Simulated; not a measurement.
Entries from a set of simulations; values are calculated unless marked as measured. Some values are withheld and marked by numbers in brackets.

Lattice dynamics of SrCaH2Br2 (built on the sites of a database entry of CaHBr). The structure is tetragonal, space group P4mm (No. 99). Conventional cell: a = 4.027 Å, b = 4.027 Å, c = 7.227 Å, α = 90.00°, β = 90.00°, γ = 90.00°. Nearest to Sr lie 4 H at 2.44 Å and 6 Br at 3.10 to 3.77 Å. Nearest to Ca lie 4 H at 2.36 Å and 6 Br at 3.07 to 3.84 Å and 4 Sr at 3.87 Å. Nearest to H lie 2 Ca at 2.36 Å and 2 Sr at 2.44 Å. Nearest to Br lie 4 Ca at 3.07 Å and 4 H at 3.12 Å and 2 Sr at 3.46 to 3.77 Å. Nearest to Br lie 4 Sr at 3.10 Å and 4 H at 3.29 Å and 2 Ca at 3.39 to 3.84 Å. Farther neighbours and most contacts between anions are not listed. The calculation used DFT PBEsol, scalar-relativistic, plane waves, PAW, with cutoff 420 eV, 6×6×4 k-mesh, 2×2×1 q-mesh, fixed occupations in one of its runs. The space group (within 0.01 Å) is P4mm, the volume per atom is 19.5 Å³ and the gap on the k-mesh is 3.47 eV. The highest optical mode at the zone centre (no LO-TO term) is 942 cm⁻¹. The top of the zone-centre spectrum with the field is [1] and the lowest optical zone-centre mode is 91.0 cm⁻¹. The mean high-frequency dielectric constant is 4.27, the mean static dielectric constant is 10.4 and the largest Born charge (third of the trace) is 2.34 e. The lowest mode on the q mesh (acoustic modes at Γ apart) is 61.1 cm⁻¹. The imaginary modes on the 2×2×1 q mesh are none. It took 2 runs, 1.7 min in all on 8 threads of Arm Neoverse V2, shared host (the runs of this entry). The structure was built from a prototype and need not be the compound's stable phase. The program's warnings: phonon interpolation lacks quadrupole term. The q mesh is too sparse to interpolate, so only the solved wavevectors are given. The program warns that the interpolation holds no quadrupole term, so branches close to Γ can be off in this crystal. The starting cell was built on a prototype and not taken from a measurement, so the phase need not exist. These are harmonic frequencies at zero temperature: anharmonic shifts, linewidths and thermal expansion are left out.

```xyz
6
Lattice="4.0268 0.0000 0.0000 0.0000 4.0268 0.0000 0.0000 0.0000 7.2272" Properties=species:S:1:pos:R:3 pbc="T T T"
Sr    0.0000    2.0134    1.3216
Ca    2.0134    0.0000    5.9340
H     0.0000    0.0000   -0.0620
H     2.0134    2.0134   -0.0620
Br    0.0000    2.0134    4.7802
Br    2.0134    0.0000    2.5428
```

**Question.** What are the withheld values?

[1] top of the zone-centre spectrum with the field (SrCaH2Br2 (built on the sites of a database entry of CaHBr)): 1036 cm⁻¹. With the macroscopic field of the longitudinal modes the top of the zone-centre spectrum lies at 1036 cm⁻¹, against 942 cm⁻¹ without it.

[Logs are printed without paths, hosts, clocks, repeated set-up lines and the standing remarks that a program may print on its own settings, such as how far it seeks lower states.]

[Hosts, paths, dates, database ids (printed as entryN), source tags and the programs' standing remarks are cut or masked in the printed files.]
